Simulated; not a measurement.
# Magnetoresistance across the layers: Cu(110) / 4 Ni(110) / 4 Cu(110) / 4 Ni(110) / Cu(110), part 2 of 3

Aim: conductance with parallel and antiparallel films against the spacer's thickness, first Cu(110) / 4 Ni(110) / 4 Cu(110) / 4 Ni(110) / Cu(110).

unnamed code; plane-wave DFT, PBE, PAW files, collinear spin; ballistic transport by layer matching (Landauer), zero bias; PAW set soft_1.

So far, junction conductance per cell (G₀): step 2 (parallel, 4-layer spacer) 0.858. Also absolute magnetization (μB): step 2 4.51.

In doubt: warnings of the run leave room for a lower electronic state (step 7), so energies may not be the lowest and differences between runs may mislead.

## (3) Antiparallel, 4-layer spacer, alignment antiparallel

The second film's moments are reversed.

File input.yaml:

```yaml
crystal:
  lattice:
    - [2.5561627297, 0.0, 0.0]
    - [0.0, 3.61496, 0.0]
    - [0.0, 0.0, 29.92138932]
  atoms:
    - { symbol: Cu, position: [0.0, 0.0, 0.0213573199] }
    - { symbol: Cu, position: [0.5, 0.5, 0.0640719596] }
    - { symbol: Cu, position: [0.0, 0.0, 0.1067865993] }
    - { symbol: Cu, position: [0.5, 0.5, 0.149501239] }
    - { symbol: Cu, position: [0.0, 0.0, 0.1922158788] }
    - { symbol: Cu, position: [0.5, 0.5, 0.2349305185] }
    - { symbol: Ni, position: [0.0, 0.0, 0.2760731986], spin: 1.0 }
    - { symbol: Ni, position: [0.5, 0.5, 0.3156439192], spin: 1.0 }
    - { symbol: Ni, position: [0.0, 0.0, 0.3552146397], spin: 1.0 }
    - { symbol: Ni, position: [0.5, 0.5, 0.3947853603], spin: 1.0 }
    - { symbol: Cu, position: [0.0, 0.0, 0.4359280404] }
    - { symbol: Cu, position: [0.5, 0.5, 0.4786426801] }
    - { symbol: Cu, position: [0.0, 0.0, 0.5213573199] }
    - { symbol: Cu, position: [0.5, 0.5, 0.5640719596] }
    - { symbol: Ni, position: [0.0, 0.0, 0.6052146397], spin: -1.0 }
    - { symbol: Ni, position: [0.5, 0.5, 0.6447853603], spin: -1.0 }
    - { symbol: Ni, position: [0.0, 0.0, 0.6843560808], spin: -1.0 }
    - { symbol: Ni, position: [0.5, 0.5, 0.7239268014], spin: -1.0 }
    - { symbol: Cu, position: [0.0, 0.0, 0.7650694815] }
    - { symbol: Cu, position: [0.5, 0.5, 0.8077841212] }
    - { symbol: Cu, position: [0.0, 0.0, 0.850498761] }
    - { symbol: Cu, position: [0.5, 0.5, 0.8932134007] }
    - { symbol: Cu, position: [0.0, 0.0, 0.9359280404] }
    - { symbol: Cu, position: [0.5, 0.5, 0.9786426801] }
magnetization:
  spin_polarized: true
kpoints:
  mp_grid: { grid: [16, 12, 1] }
hamiltonian:
  xc: pbe
  pseudopotentials: { kind: paw, paw: { folder: soft_1 } }
scf:
  occupations: { method: fermi_dirac, width: 0.05 }
output:
  transmission:
    leads: [[0, 1]]
    kmesh: [18, 14]
    e_range: [-0.27, 0.27]
    de: 0.036
  write_potential: true
  write_density: true
  volumetric_format: npy
  elf: true
```

Started as:

```bash
> dft run input.yaml --threads 8 --pin off --max-ram 15360MiB --backend cpu --events-out ev --progress --plain --runs-dir out
```

Numbers of over 12 decimals in the logs are rounded to 6 here.

Log:

```text
[...]
Crystal: 24 atoms, lattice volume = 276.486 Å³
Basis set: ecut = 420 eV, 5427 PW (Γ)
Bands: 274, of which v1, the nominal top of the filled ones, is band 224 counted from 1 (223 counted from 0)
Symmetry: 4 space group operations
[...]
k-points: 63 of 192
[...]
Starting moments: Σ|m| = 8 μB on 8 of 24 sites
Starting magnetic order: antiferromagnet; an inversion exchanges its spin sublattices: spin-degenerate at every k-point
[...]
SCF iter   1: F=—  HF=-152728.020835 eV  |F-HF|=—  |Δ(HF+E_count)|=         —  Δρ=1.84e-1 (↑1.84e-1 ↓1.84e-1)  dr2=8.28e2  dr2_m=1.29e1  M=0.000 μB ∫|m|=1.015 μB  β_m=0.30  ethr=3.10e-3  ⟨swp⟩=4.3  Hψ=104907  notcnv=0  defer=811
[...]
SCF iter  26: F=-152720.404691 eV  HF=-152720.404691 eV  |F-HF|=4.21e-8  |Δ(HF+E_count)|=   2.27e-9  Δρ=2.25e-6 (↑2.17e-6 ↓2.25e-6)  dr2=4.21e-8  dr2_m=2.27e-9  M=0.000 μB ∫|m|=4.573 μB  ethr=1.20e-11  ⟨swp⟩=7.5  Hψ=147800  notcnv=0
SCF 1 converged in 26 iterations: F = -152720.404691 eV  dr2 = 4.21e-8
[...]
transmission: 704 of 7040 steps passed
transmission: 1408 of 7040 steps passed
[...]
transmission: 7040 of 7040 steps passed
SCF converged after 26 iterations
Magnetization: 0.0000 μB (224.0000 up, 224.0000 down)
Absolute magnetization: 4.5908 μB (∫|ρ↑−ρ↓|, with the PAW one-centre terms)
[...]
Per-site moments (μB) at R_I (Å): [(0.000995519, 1.054417), (-0.000449586, 1.054417), (0.000941668, 1.054417), (-0.00211614, 1.054417), (-0.00220108, 1.035015), (0.00483451, 0.996211), (0.426861, 0.976809), (0.601024, 0.976809), (0.603250, 0.976809), (0.427187, 0.976809), (0.00506268, 0.996211), (-0.000513874, 1.035015), (0.000513872, 1.035015), (-0.00506264, 0.996211), (-0.427187, 0.976809), (-0.603249, 0.976809), (-0.601023, 0.976809), (-0.426859, 0.976809), (-0.00483442, 0.996211), (0.0022011, 1.035015), (0.00211614, 1.054417), (-0.000941677, 1.054417), (0.000449583, 1.054417), (-0.00099552, 1.054417)]
Free energy (F): -152720.404691 eV
[...]
Internal energy: -152720.249577 eV  (E = F + TS)
E sigma→0 (E₀):  -152720.327134 eV
Entropy (-TS):   -0.155114 eV (-6.463 meV/atom)
Fermi energy:    16.747465 eV
[...]
--- Band table (eV; the first three rows and the last of 126) ---
  k-point 0 ↑: bands = [... 220 lower, 16.2167, 16.2958, 16.3471, 16.4313, 16.6144, 16.6435, 17.0443, 17.2190, ... 46 higher]
  k-point 1 ↑: bands = [... 220 lower, 16.2112, 16.2311, 16.3246, 16.4140, 16.5437, 16.7185, 17.0160, 17.2023, ... 46 higher]
  k-point 2 ↑: bands = [... 220 lower, 16.2542, 16.2675, 16.2718, 16.3609, 16.4900, 16.7913, 16.7976, 16.9413, ... 46 higher]
  k-point 62 ↓: bands = [... 220 lower, 16.9279, 16.9289, 17.9067, 17.9133, 18.0749, 18.0815, 19.2944, 19.3002, ... 46 higher]
--- Transmission ---
  basis      : 85 plane waves across, 44 finite elements along
  points     : 80, standing for a mesh of 18 x 14
[...]
filled         : 19.8 meV under the level at which it is neutral
    channels       : 1.369048e0 up, 1.369048e0 down
[...]
slowest decay  : 0.1409 /Å at (0.0556, 0.4286)
  junction   : crystal 0 to crystal 0, -0.00 to 27.37 Å
    transmission   : 7.667650e-1 up, 7.668538e-1 down
[...]
resistance     : 6.9899e-4 Ω µm² beyond half of each lead's own
```

The job ended after 15 min (8 threads of Intel Xeon at 2.70GHz, shared host; peak memory 7.7 GiB; 1.6 h of CPU time).

This step gave:

```yaml
free_energy: -152720.4047 eV
energy_at_zero_smearing: -152720.3271 eV
absolute_magnetization: 4.591 μB
step_of_the_lead_s_potential: 7.9 meV
conductance_of_the_junction: 6.35e14 S/m²
junction_conductance_per_cell: 0.7579 G₀
estimated_errors_of_the_junction_s_conductance: 0, 0.1, 10.6, 5, 1.9 % (energy step, band edges, k-mesh, leads' steps, distance from neutral)
area_resistance_that_the_stack_adds_contact_term_taken_off_spin_by_spin: 0.6990 fΩ m²
```

Per spin. Table of transmission, zone mean by energy, zero at the Fermi level:

```tsv
energy (eV)	T up	T down
-0.270	0.635	0.637
-0.234	0.634	0.634
-0.198	0.609	0.611
-0.162	0.586	0.584
-0.126	0.650	0.650
-0.090	0.679	0.679
-0.054	0.717	0.717
-0.018	0.733	0.733
0.018	0.767	0.767
0.054	0.803	0.803
0.090	0.850	0.850
0.126	0.864	0.864
0.162	0.868	0.868
0.198	0.893	0.893
0.234	0.892	0.892
0.270	0.926	0.926
```

Transmission over k1 and k2. At -0.0180 eV from the Fermi level (the log's summary may quote the solved energy on the other side of it), spin up.

Values, 14 rows by 16 columns, each cell a mean:
```
0.37 0.56 0.62 1.03 1.34 1.36 1.49 0.17 0.00 0.34 1.47 1.35 1.35 0.96 0.60 0.56
0.03 0.22 0.58 0.76 0.76 1.07 1.09 1.32 1.33 1.29 1.11 1.03 0.74 0.77 0.53 0.19
0.02 0.26 0.36 0.44 0.97 0.95 1.34 1.23 1.46 1.26 1.29 0.95 0.97 0.33 0.42 0.22
0.01 0.10 0.05 0.32 0.86 0.97 0.92 1.01 1.62 1.00 0.93 0.97 0.83 0.24 0.05 0.10
0.00 0.05 0.23 0.71 0.98 0.80 0.81 0.89 0.91 0.88 0.80 0.83 0.98 0.65 0.19 0.04
0.00 0.16 0.81 0.96 0.51 0.57 0.28 0.76 0.87 0.68 0.35 0.51 0.59 0.96 0.78 0.08
0.00 0.22 0.97 0.90 0.84 0.83 0.84 0.86 0.86 0.86 0.84 0.83 0.85 0.91 0.97 0.11
0.00 0.16 0.81 0.96 0.51 0.57 0.28 0.76 0.87 0.68 0.35 0.51 0.59 0.96 0.78 0.08
0.00 0.05 0.23 0.71 0.98 0.80 0.81 0.89 0.91 0.88 0.80 0.83 0.98 0.65 0.19 0.04
0.01 0.10 0.05 0.32 0.86 0.97 0.92 1.01 1.62 1.00 0.93 0.97 0.83 0.24 0.05 0.10
0.02 0.26 0.36 0.44 0.97 0.95 1.34 1.23 1.46 1.26 1.29 0.95 0.97 0.33 0.42 0.22
0.03 0.22 0.58 0.76 0.76 1.07 1.09 1.32 1.33 1.29 1.11 1.03 0.74 0.77 0.53 0.19
0.37 0.56 0.62 1.03 1.34 1.36 1.49 0.17 0.00 0.34 1.47 1.35 1.35 0.96 0.60 0.56
1.63 0.44 1.56 1.52 1.93 1.71 0.77 0.06 0.00 0.12 0.89 1.75 1.93 1.43 1.62 0.26
```
Columns: k1 (b1) from -0.5 to 0.444; rows upwards: k2 (b2) from -0.5 to 0.429.

Transmission over k1 and k2. At -0.0180 eV from the Fermi level (the log's summary may quote the solved energy on the other side of it), spin down.

Values, 14 rows by 16 columns, each cell a mean:
```
0.37 0.56 0.62 1.03 1.34 1.36 1.49 0.17 0.00 0.34 1.47 1.35 1.35 0.96 0.60 0.56
0.03 0.22 0.58 0.76 0.76 1.07 1.09 1.32 1.33 1.29 1.11 1.03 0.74 0.77 0.53 0.19
0.02 0.26 0.36 0.44 0.97 0.95 1.34 1.23 1.46 1.26 1.29 0.95 0.97 0.33 0.42 0.22
0.01 0.10 0.05 0.32 0.86 0.97 0.92 1.01 1.62 1.00 0.93 0.97 0.83 0.24 0.05 0.10
0.00 0.05 0.23 0.71 0.98 0.81 0.81 0.89 0.91 0.88 0.80 0.83 0.98 0.65 0.19 0.04
0.00 0.16 0.81 0.96 0.51 0.56 0.28 0.76 0.87 0.68 0.35 0.50 0.59 0.96 0.78 0.08
0.00 0.22 0.97 0.90 0.85 0.82 0.84 0.86 0.86 0.85 0.83 0.83 0.85 0.91 0.97 0.11
0.00 0.16 0.81 0.96 0.51 0.56 0.28 0.76 0.87 0.68 0.35 0.50 0.59 0.96 0.78 0.08
0.00 0.05 0.23 0.71 0.98 0.81 0.81 0.89 0.91 0.88 0.80 0.83 0.98 0.65 0.19 0.04
0.01 0.10 0.05 0.32 0.86 0.97 0.92 1.01 1.62 1.00 0.93 0.97 0.83 0.24 0.05 0.10
0.02 0.26 0.36 0.44 0.97 0.95 1.34 1.23 1.46 1.26 1.29 0.95 0.97 0.33 0.42 0.22
0.03 0.22 0.58 0.76 0.76 1.07 1.09 1.32 1.33 1.29 1.11 1.03 0.74 0.77 0.53 0.19
0.37 0.56 0.62 1.03 1.34 1.36 1.49 0.17 0.00 0.34 1.47 1.35 1.35 0.96 0.60 0.56
1.63 0.44 1.56 1.52 1.93 1.71 0.77 0.06 0.00 0.12 0.89 1.75 1.93 1.43 1.62 0.26
```
Columns: k1 (b1) from -0.5 to 0.444; rows upwards: k2 (b2) from -0.5 to 0.429.

Spin density in the ca plane at fractional y = 0.000, with atoms of Cu and Ni within 0.2 Å of it.

Values in units of 1e-1 e/Å³, 5 rows by 16 columns, each cell a mean:
```
 0.0  0.0  0.0  2.2  1.9  0.3  5.2  0.0  0.1  0.0  0.0  0.0  0.0 -3.1 -1.0 -0.8
 0.0  0.0  0.0  0.1  0.1  0.0  0.2  0.0  0.0  0.0  0.0  0.0  0.0 -0.1  0.0  0.0
 0.0  0.0  0.0  0.0  0.0 -0.1  0.0  0.0  0.0  0.0  0.0  0.0  0.0  0.0  0.0  0.1
 0.0  0.0  0.0  0.4  0.3  0.0  1.0  0.0  0.0  0.0  0.0  0.0  0.0 -0.6 -0.2 -0.1
 0.0  0.0  0.0  4.1  3.6  0.6 10.0  0.0  0.2  0.1  0.0 -0.1  0.0 -5.8 -1.9 -1.5
```
Columns run along c (16.0 Å, from fractional 0.15 to 0.68 of the cell), rows up along a (2.6 Å). Atoms in or near the plane, at fractional coordinates: Cu at (0.19, 0.00), Ni at (0.28, 0.00), Ni at (0.36, 0.00), Cu at (0.44, 0.00), Cu at (0.52, 0.00), Ni at (0.61, 0.00).

ELF in the ca plane at fractional y = 0.000, with atoms of Cu and Ni within 0.2 Å of it. It is the smooth field of the valence electrons, not physical close to the nuclei.

Ten even steps from '0' (0.15) to '9' (0.96), each cell a mean:
```
00033000027720005850000230000023000017820004
00000000002200001210000000000000000002200001
10000001000000100000100000000000001000000100
11000011110001110001110000010000001110001110
10000001000000100000100000000000001000000100
10000000001000000100000000000000000000100000
00011000016510003630000110000012000015610003
00056000039920017961000560000046000028930005
```
Columns run along c (16.0 Å, from fractional 0.15 to 0.68 of the cell), rows up along a (2.6 Å). Atoms in or near the plane, at fractional coordinates: Cu at (0.19, 0.00), Ni at (0.28, 0.00), Ni at (0.36, 0.00), Cu at (0.44, 0.00), Cu at (0.52, 0.00), Ni at (0.61, 0.00).

Valence density in the ca plane at fractional y = 0.000, with atoms of Cu and Ni within 0.2 Å of it. It is the smooth field of the valence electrons, not physical close to the nuclei.

Ten steps, logarithmic in the rise over the least value, from '0' (0 e/Å³) to '9' (60 e/Å³), each cell a mean:
```
48841014885101478510147841026862003785100378
24420002442000244200024420013531001453000145
01100000110000011000001100001110000110000011
00000000000000000000000000000000000000000000
00000000000000000000000000000000000000000000
12310001231000123100013310002321001231000123
37741003774100367410137741015762003674100267
59951015995101499610149951027973014896100489
```
Columns run along c (16.0 Å, from fractional 0.00 to 0.53 of the cell), rows up along a (2.6 Å). Atoms in or near the plane, at fractional coordinates: Cu at (0.02, 0.00), Cu at (0.11, 0.00), Cu at (0.19, 0.00), Ni at (0.28, 0.00), Ni at (0.36, 0.00), Cu at (0.44, 0.00), Cu at (0.52, 0.00).

The conductance of the junction is 6.4e14 S/m², 12 % under the 7.2e14 S/m² of the last finished run, no more than the error estimates, leads' steps apart, of 9.3 and 11 % together.

## (4) Magnetoresistance, 4-layer spacer

This step: plane-wave DFT, PBE, PAW files, collinear spin; ballistic transport by layer matching (Landauer), zero bias; (parallel - antiparallel) / antiparallel conductance; PAW set soft_1.

This step gave:

```yaml
parallel: 7.19e14
antiparallel: 6.35e14
magnetoresistance: 13.21 %
```

Parallel films pass 0.719 and antiparallel ones 0.635×10¹⁵ S/m², a magnetoresistance of 13 %: one spin passes both films easily only when they are parallel.

## (5) Coupling energy, 4-layer spacer

This step: plane-wave DFT, PBE, PAW files, collinear spin; ballistic transport by layer matching (Landauer), zero bias; (E parallel - E antiparallel) / 2A, printed in mJ/m^2; PAW set soft_1.

Numbers from this step:

```
E parallel less E antiparallel : 0.007831 eV
coupling of the two films      : 6.789 mJ/m²
```

The antiparallel state lies lower, by 7.8 meV per cell.

## (6) Parallel, 5-layer spacer, spacer layers 5

The spacer grows to 5 layers, parallel moments first.

This step: plane-wave DFT, PBE, PAW files, collinear spin; ballistic transport by layer matching (Landauer), zero bias; PAW set soft_1.

System of this step: Cu(110) / 4 Ni(110) / 5 Cu(110) / 4 Ni(110) / Cu(110). The cell holds 26 atoms: 18 Cu and 8 Ni. Its edges and angles: a = 2.556 Å, b = 3.615 Å, c = 32.478 Å, α = 90.0°, β = 90.0°, γ = 90.0°. It derives from Cu and Ni. Regions: lead, 13 atoms (13 Cu); films, 13 atoms (8 Ni and 5 Cu). The structure is stacked along c, and the current runs across the ab planes.

File input.yaml:

```yaml
crystal:
  lattice:
    - [2.5561627297, 0.0, 0.0]
    - [0.0, 3.61496, 0.0]
    - [0.0, 0.0, 32.4775520497]
  atoms:
    - { symbol: Cu, position: [0.0, 0.0, 0.0196763808] }
    - { symbol: Cu, position: [0.5, 0.5, 0.0590291425] }
    - { symbol: Cu, position: [0.0, 0.0, 0.0983819041] }
    - { symbol: Cu, position: [0.5, 0.5, 0.1377346658] }
    - { symbol: Cu, position: [0.0, 0.0, 0.1770874274] }
    - { symbol: Cu, position: [0.5, 0.5, 0.2164401891] }
    - { symbol: Ni, position: [0.0, 0.0, 0.2543447131], spin: 1.0 }
    - { symbol: Ni, position: [0.5, 0.5, 0.2908009993], spin: 1.0 }
    - { symbol: Ni, position: [0.0, 0.0, 0.3272572856], spin: 1.0 }
    - { symbol: Ni, position: [0.5, 0.5, 0.3637135719], spin: 1.0 }
    - { symbol: Cu, position: [0.0, 0.0, 0.4016180959] }
    - { symbol: Cu, position: [0.5, 0.5, 0.4409708575] }
    - { symbol: Cu, position: [0.0, 0.0, 0.4803236192] }
    - { symbol: Cu, position: [0.5, 0.5, 0.5196763808] }
    - { symbol: Cu, position: [0.0, 0.0, 0.5590291425] }
    - { symbol: Ni, position: [0.5, 0.5, 0.5969336664], spin: 1.0 }
    - { symbol: Ni, position: [0.0, 0.0, 0.6333899527], spin: 1.0 }
    - { symbol: Ni, position: [0.5, 0.5, 0.669846239], spin: 1.0 }
    - { symbol: Ni, position: [0.0, 0.0, 0.7063025253], spin: 1.0 }
    - { symbol: Cu, position: [0.5, 0.5, 0.7442070493] }
    - { symbol: Cu, position: [0.0, 0.0, 0.7835598109] }
    - { symbol: Cu, position: [0.5, 0.5, 0.8229125726] }
    - { symbol: Cu, position: [0.0, 0.0, 0.8622653342] }
    - { symbol: Cu, position: [0.5, 0.5, 0.9016180959] }
    - { symbol: Cu, position: [0.0, 0.0, 0.9409708575] }
    - { symbol: Cu, position: [0.5, 0.5, 0.9803236192] }
magnetization:
  spin_polarized: true
kpoints:
  mp_grid: { grid: [16, 12, 1] }
hamiltonian:
  xc: pbe
  pseudopotentials: { kind: paw, paw: { folder: soft_1 } }
scf:
  occupations: { method: fermi_dirac, width: 0.05 }
output:
  transmission:
    leads: [[0, 1]]
    kmesh: [18, 14]
    e_range: [-0.27, 0.27]
    de: 0.036
  write_potential: true
  write_density: true
  volumetric_format: npy
```

Log:

```text
[...]
Crystal: 26 atoms, lattice volume = 300.106 Å³
Basis set: ecut = 420 eV, 5893 PW (Γ)
Bands: 297, of which v1, the nominal top of the filled ones, is band 243 counted from 1 (242 counted from 0)
Symmetry: 8 space group operations
[...]
k-points: 63 of 192
[...]
Starting moments: Σ|m| = 8 μB on 8 of 26 sites
[...]
points     : 80, standing for a mesh of 18 x 14
[...]
filled         : 12.2 meV under the level at which it is neutral
    channels       : 1.369048e0 up, 1.369048e0 down
[...]
slowest decay  : 0.1425 /Å at (0.0556, 0.4286)
  junction   : crystal 0 to crystal 0, -0.00 to 29.92 Å
    transmission   : 1.065048e0 up, 6.105092e-1 down
[...]
resistance     : 4.3266e-4 Ω µm² beyond half of each lead's own
[key lines of the parts left out:]
SCF converged after 26 iterations
Magnetization: 3.8759 μB (244.9379 up, 241.0621 down)
Free energy (F): -165970.750822 eV
Fermi energy:    16.720773 eV
```

Wall time 11 min (8 threads); peak memory 8.8 GiB; 74 min of CPU time.

This step gave:

- free energy: -165970.7508 eV
- energy at zero smearing: -165970.6683 eV
- Fermi energy: 16.72 eV
- magnetization: 3.876 μB
- absolute magnetization: 4.605 μB
- step of the lead's potential: 2.5 meV
- lead conductance per cell: 1.362 G₀
- conductance of the junction: 6.94e14 S/m²
- junction conductance per cell: 0.8272 G₀
- estimated errors of the junction's conductance: 0.2, 0.3, 9.7, 0.7, 0.8 % (energy step, band edges, k-mesh, leads' steps, distance from neutral)
- area resistance that the stack adds (contact term taken off, spin by spin): 0.4327 fΩ m²

Per spin. Table of transmission, zone mean by energy, zero at the Fermi level:

```tsv
energy (eV)	T up	T down
-0.270	0.909	0.635
-0.234	0.922	0.621
-0.198	0.904	0.583
-0.162	0.940	0.556
-0.126	0.956	0.574
-0.090	0.975	0.564
-0.054	0.992	0.576
-0.018	1.03	0.610
0.018	1.07	0.611
0.054	1.06	0.643
0.090	1.08	0.684
0.126	1.08	0.677
0.162	1.09	0.682
0.198	1.12	0.725
0.234	1.14	0.745
0.270	1.13	0.785
```

The conductance of the junction is 6.9e14 S/m², 9.1 % over the 6.4e14 S/m² of the last finished run, within the error estimates, leads' steps apart, of 11 and 9.7 %.

## (7) Antiparallel, 5-layer spacer, spacer layers 5, alignment antiparallel

The second film's moments are reversed.

input.yaml: that of step 6 with these lines changed.

```diff
@@ -21,6 +21,6 @@
     - { symbol: Cu, position: [0.0, 0.0, 0.5590291425] }
-    - { symbol: Ni, position: [0.5, 0.5, 0.5969336664], spin: 1.0 }
-    - { symbol: Ni, position: [0.0, 0.0, 0.6333899527], spin: 1.0 }
-    - { symbol: Ni, position: [0.5, 0.5, 0.669846239], spin: 1.0 }
-    - { symbol: Ni, position: [0.0, 0.0, 0.7063025253], spin: 1.0 }
+    - { symbol: Ni, position: [0.5, 0.5, 0.5969336664], spin: -1.0 }
+    - { symbol: Ni, position: [0.0, 0.0, 0.6333899527], spin: -1.0 }
+    - { symbol: Ni, position: [0.5, 0.5, 0.669846239], spin: -1.0 }
+    - { symbol: Ni, position: [0.0, 0.0, 0.7063025253], spin: -1.0 }
     - { symbol: Cu, position: [0.5, 0.5, 0.7442070493] }
```

Log:

```text
[...]
Crystal: 26 atoms, lattice volume = 300.106 Å³
Basis set: ecut = 420 eV, 5893 PW (Γ)
Bands: 297, of which v1, the nominal top of the filled ones, is band 243 counted from 1 (242 counted from 0)
Symmetry: 4 space group operations
[...]
k-points: 63 of 192
[...]
Starting moments: Σ|m| = 8 μB on 8 of 26 sites
[...]
points     : 80, standing for a mesh of 18 x 14
[...]
filled         : 11.0 meV under the level at which it is neutral
    channels       : 1.369048e0 up, 1.369048e0 down
[...]
slowest decay  : 0.1431 /Å at (0.0556, 0.4286)
  junction   : crystal 0 to crystal 0, 0.00 to 29.92 Å
    transmission   : 6.829726e-1 up, 6.825127e-1 down
[...]
resistance     : 8.3357e-4 Ω µm² beyond half of each lead's own
[key lines of the parts left out:]
SCF converged after 24 iterations
Magnetization: 0.0000 μB (243.0000 up, 243.0000 down)
Free energy (F): -165970.744658 eV
Fermi energy:    16.721885 eV
```

It took 14 min on 8 threads; peak memory 9.1 GiB.

Numbers from this step:

```
free energy                                                                : -165970.7447 eV
energy at zero smearing                                                    : -165970.6592 eV
absolute magnetization                                                     : 4.522 μB
step of the lead's potential                                               : 2.1 meV
conductance of the junction                                                : 5.85e14 S/m²
junction conductance per cell                                              : 0.6977 G₀
estimated errors of the junction's conductance                             : 1, 0.2, 11.5, 1.2, 1.1 % (energy step, band edges, k-mesh, leads' steps, distance from neutral)
area resistance that the stack adds (contact term taken off, spin by spin) : 0.8336 fΩ m²
```

Per spin. The transmission, zone mean, T up = T down by energy, zero at the Fermi level:

```tsv
energy (eV)	transmission, zone mean, T up = T down
-0.270	0.644
-0.234	0.618
-0.198	0.550
-0.162	0.570
-0.126	0.605
-0.090	0.623
-0.054	0.670
-0.018	0.697
0.018	0.683
0.054	0.744
0.090	0.775
0.126	0.800
0.162	0.835
0.198	0.838
0.234	0.845
0.270	0.889
```

The conductance of the junction is 5.9e14 S/m², 16 % under the 6.9e14 S/m² of the last finished run, no more than the error estimates, leads' steps apart, of 9.7 and 12 % together.

## (8) Magnetoresistance, 5-layer spacer

This step: plane-wave DFT, PBE, PAW files, collinear spin; ballistic transport by layer matching (Landauer), zero bias; (parallel - antiparallel) / antiparallel conductance; PAW set soft_1.

This step gave:

| Quantity | Value |
| --- | --- |
| parallel | 6.94e14 |
| antiparallel | 5.85e14 |
| magnetoresistance | 18.56 % |

Parallel films pass 0.694 and antiparallel ones 0.585×10¹⁵ S/m², a magnetoresistance of 19 %: one spin passes both films easily only when they are parallel.

(Part 2 of 3 ends here.)

[Logs are printed without paths, hosts, clocks, repeated set-up lines and the standing remarks that a program may print on its own settings, such as how far it seeks lower states.]

[Hosts, paths, dates, database ids (printed as entryN), source tags and the programs' standing remarks are cut or masked in the printed files.]
